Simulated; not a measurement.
Entries from a set of simulations; values are calculated unless marked as measured.

### Sc3CrN: relaxing a made-up structure

The structure is cubic, space group Pm-3m (No. 221). The conventional cell has a = 4.451 Å, b = 4.451 Å, c = 4.451 Å, α = 90.00°, β = 90.00°, γ = 90.00°. Cr has 12 Sc at 3.15 Å nearest. Sc has 2 N at 2.23 Å nearest. N has 6 Sc at 2.23 Å nearest. Farther neighbours and most contacts between anions are not listed.

```xyz
5
Lattice="4.4510 0.0000 0.0000 0.0000 4.4510 0.0000 0.0000 0.0000 4.4510" Properties=species:S:1:pos:R:3 pbc="T T T"
Cr    0.0000    0.0000    0.0000
Sc    2.2255    0.0000    2.2255
Sc    0.0000    2.2255    2.2255
Sc    2.2255    2.2255    0.0000
N     2.2255    2.2255    2.2255
```

| Item | Value |
| --- | --- |
| method | DFT, PBE, plane-wave PAW, files of the set soft_1, scalar-relativistic, ferromagnetic start, cell and ions relaxed at zero pressure; PAW set soft_1 (and 1 further level or step) |
| program | unnamed code |
| settings of one run | cutoff 420 eV, 6×6×6 k-mesh, Fermi-Dirac occupations, smearing width 0.05 eV, collinear spin, PAW set soft 1, starting moments 3 0 0 0 0 μB |
| cost | 2 runs, 25 s in all on 4 threads of Arm Neoverse V2, shared host (the runs of this entry) |
| notes | The run is spin-polarised, with a total moment of 4.23 μB a cell (absolute 4.63). Bands cross the Fermi level, so it is a metal or semimetal at this level. |
| space group, relaxed | Pm-3m |
| conventional cell | a = 4.451, b = 4.451, c = 4.451 Å; α = 90.0°, β = 90.0°, γ = 90.0° |
| volume per atom | 17.64 Å³ (guess 15.45) |
| total moment | 4.23 μB in the cell of 5 atoms |

Sc3CrN relaxes to Pm-3m with a = 4.451, b = 4.451 and c = 4.451 Å. The guessed volume was 12 % too small.

[Logs are printed without paths, hosts, clocks, repeated set-up lines and the standing remarks that a program may print on its own settings, such as how far it seeks lower states.]

[Hosts, paths, dates, database ids (printed as entryN), source tags and the programs' standing remarks are cut or masked in the printed files.]
